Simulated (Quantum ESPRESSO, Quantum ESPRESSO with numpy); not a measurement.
# Strain and the band edges of MgCdS2 (invented, alpha-NaFeO2 type), part 2 of 2

Aim: how do the band edges of MgCdS2 (invented, alpha-NaFeO2 type) move and split under small strains? The cell was relaxed beforehand at this level; its volume lies 2.6 % under that of the starting entry.

Quantum ESPRESSO 7.5; DFT PBEsol, scalar-relativistic, plane waves, GBRV ultrasoft pseudopotentials.

So far. Step 2 (Ground state): At this level the gap is 1.46 eV on the k-mesh of the self-consistent run, which can miss the band edges. Step 3 (Effective masses): The refined gap is 1.321 eV, 141 meV under the value on the ground-state mesh, which misses an extremum.

### Step 13. Strained cell: along z, +1 % (continued)

From the highest filled level of the list; bands 1 to 17 are filled. Levels at the listed points:

```
 k1   k2   k3  band 15 (eV)  band 16 (eV)  band 17 (eV)  band 18 (eV)  band 19 (eV)  band 20 (eV)
  0  0.5  0.5        -1.974       -0.2715       -0.2247         1.278         3.763         5.046
0.5    0  0.5        -1.974       -0.2715       -0.2247         1.278         3.763         5.046
0.5  0.5    0        -1.974       -0.2715       -0.2247         1.278         3.763         5.046
0.5  0.5  0.5        -0.735             0             0         4.014         4.144         6.919
```

### Step 14. Ground state of the strained cell: along z, -1 %

The same strain reversed: the difference of the two runs gives the linear term.

The cell differs from the one that the last finished run ended in (a 6.544 → 6.429 Å, b 6.544 → 6.429 Å, c 6.544 → 6.429 Å, α 33.3 → 33.9°, β 33.3 → 33.9°, γ 33.3 → 33.9°).

The input, relax.in:

```
 &control
    calculation='relax',
    prefix='x',
    outdir='./tmp',
    pseudo_dir='./pseudo',
    tprnfor=.true.,
    tstress=.true.,
    forc_conv_thr=1.5d-04,
    etot_conv_thr=1.0d-06,
    nstep=40,
 /
 &system
    ibrav=0,
    nat=4,
    ntyp=3,
    ecutwfc=45.0,
    ecutrho=270.0,
    occupations='fixed',
    nbnd=19,
 /
 &electrons
    conv_thr=1.0d-10,
    mixing_beta=0.7,
    electron_maxstep=100,
 /
 &ions
 /
ATOMIC_SPECIES
 Mg     24.3050  Mg.upf
 Cd    112.4140  Cd.upf
 S      32.0600  S.upf
CELL_PARAMETERS angstrom
     1.876186251    1.083216637    6.052738956
    -1.876186251    1.083216637    6.052738956
     0.000000000   -2.166433274    6.052738956
ATOMIC_POSITIONS crystal
 Mg     0.000000000   0.000000000   0.000000000
 Cd     0.500000000   0.500000000   0.500000000
 S      0.253775025   0.253775025   0.253775025
 S      0.746224975   0.746224975   0.746224975
K_POINTS automatic
 6 6 6 0 0 0
```

Launch:

```
$ OMP_NUM_THREADS=1 mpirun -n 4 pw.x -nk 4 -in relax.in > relax.out
```

It took 1.9 min on 4 MPI ranks of Arm Neoverse V1, shared host; peak memory 0.17 GiB.

### Step 15. Strained cell: along z, -1 %

The input, bands.in:

```
 &control
  verbosity = 'high'
    calculation='bands',
    prefix='x',
    outdir='./tmp',
    pseudo_dir='./pseudo',
 /
 &system
  nbnd = 25
    ibrav=0,
    nat=4,
    ntyp=3,
    ecutwfc=45.0,
    ecutrho=270.0,
    occupations='fixed',
 /
 &electrons
  diago_full_acc = .true.
  diago_thr_init = 1.0d-9
    conv_thr=1.0d-10,
    mixing_beta=0.7,
    electron_maxstep=100,
 /
 ATOMIC_SPECIES
 Mg     24.3050  Mg.upf
 Cd    112.4140  Cd.upf
 S      32.0600  S.upf
CELL_PARAMETERS angstrom
     1.876186251    1.083216637    6.052738956
    -1.876186251    1.083216637    6.052738956
     0.000000000   -2.166433274    6.052738956
ATOMIC_POSITIONS crystal
 Mg     0.000000000   0.000000000   0.000000000
 Cd     0.500000000   0.500000000   0.500000000
 S      0.253867519   0.253867519   0.253867519
 S      0.746132481   0.746132481   0.746132481
K_POINTS crystal
 4
   0.000000000  0.500000000  0.500000000 1
   0.500000000  0.000000000  0.500000000 1
   0.500000000  0.500000000  0.000000000 1
   0.500000000  0.500000000  0.500000000 1
```

Launch:

```
$ OMP_NUM_THREADS=1 mpirun -n 4 pw.x -nk 4 -in bands.in > bands.out
```

Wall time 4.7 s (4 MPI ranks); peak memory 0.17 GiB.

From the highest filled level of the list; bands 1 to 17 are filled. Levels at the listed points:

```csv
k1,k2,k3,band 15 (eV),band 16 (eV),band 17 (eV),band 18 (eV),band 19 (eV),band 20 (eV)
0,0.5,0.5,-1.955,-0.235,-0.121,1.358,3.864,5.062
0.5,0,0.5,-1.955,-0.235,-0.121,1.358,3.864,5.062
0.5,0.5,0,-1.955,-0.235,-0.121,1.358,3.864,5.062
0.5,0.5,0.5,-0.7957,0,0,4.126,4.16,7.094
```

### Step 16. Deformation potentials

Levels of different cells share no zero. Differences between bands need none; single edges are taken against the potential at the nuclei and a deep semicore band.

This step: DFT PBEsol, scalar-relativistic, plane waves, GBRV ultrasoft pseudopotentials (Quantum ESPRESSO with numpy post-processing).

Numbers from this step:

```
modulus for uniform scaling (Voigt)     : 81.2 GPa
conduction volume potential             : 1.129 eV, from the deepest semicore band
valence volume potential                : 2.118 eV, from the deepest semicore band
longitudinal constants                  : 140.5, 140.5, 136.2 GPa, along x, y and z of the run's Cartesian frame, ions relaxed
effective acoustic potentials           : 1.37, 3.33 eV, electrons and holes, as the scattering model takes them: the volume part, with a shear part where a uniaxial potential or b and d were obtained; below cubic symmetry the r.m.s. over the strain directions that were run, each counted once
bulk modulus                            : 81.2 GPa
volume deformation potential of the gap : -0.989 eV, dE_gap/dlnV
pressure coefficient of the gap         : 12.3 meV/GPa
```

Central differences at +-0.01; hydro per unit volume strain; mean over a degenerate set; potential at the nuclei: smooth potential under a Gaussian of 0.2 Å, mean over atoms; neither reference gives absolute potentials. Deformation, by row:

```csv
strain,band,point,kx (Å⁻¹),ky (Å⁻¹),kz (Å⁻¹),"dE/d(strain), from the electrostatic potential at the nuclei (eV)",the same from the deepest semicore band (eV),lowest branch less the mean (eV),highest branch less the mean (eV)
hydro,conduction,F,-0.837,-0.483,0.343,-1.128,1.129,-,-
hydro,valence,T,0,0,-0.514,-0.139,2.118,0,0
xx,conduction,F,-0.837,-0.483,0.343,-0.112,2.377,-,-
xx,conduction,F,0,0.967,0.343,-2.53,-0.041,-,-
xx,valence,T,0,0,-0.514,-1.415,1.074,-2.073,2.073
zz,conduction,F,-0.837,-0.483,0.343,-1.604,0.111,-,-
zz,valence,T,0,0,-0.514,2.367,4.082,0,0
```

One per cent more volume, by uniform scaling, moves the gap of 1.32 eV by -10 meV.

### Step 17. Results

```json
{
  "modulus for uniform scaling (Voigt)": "81.2 GPa",
  "conduction volume potential": "1.129 eV, from the deepest semicore band",
  "valence volume potential": "2.118 eV, from the deepest semicore band",
  "longitudinal constants": "140.5, 140.5, 136.2 GPa, along x, y and z of the run's Cartesian frame, ions relaxed",
  "effective acoustic potentials": "1.37, 3.33 eV, electrons and holes, as the scattering model takes them: the volume part, with a shear part where a uniaxial potential or b and d were obtained; below cubic symmetry the r.m.s. over the strain directions that were run, each counted once",
  "bulk modulus": "81.2 GPa",
  "volume deformation potential of the gap": "-0.989 eV, dE_gap/dlnV",
  "pressure coefficient of the gap": "12.3 meV/GPa"
}
```

What this shows: The gap changes by -0.99 eV per unit of uniform volume strain, and by 12 meV per GPa of hydrostatic pressure. Uniform shrinking of the cell opens the gap. Differences between bands need no reference. Shifts of a single edge depend on the reference, and neither one used here is absolute. Spin–orbit coupling is left out, which can shift and split bands of the heavier elements. The structure was built on a prototype and is not known to exist; its stability against other structures was not tested.

[Launcher and loader lines and one remark on files are left out of these logs.]

[Logs are printed without paths, hosts, clocks, repeated set-up lines and the standing remarks that a program may print on its own settings, such as how far it seeks lower states.]

[Hosts, paths, dates, database ids (printed as entryN), source tags and the programs' standing remarks are cut or masked in the printed files.]
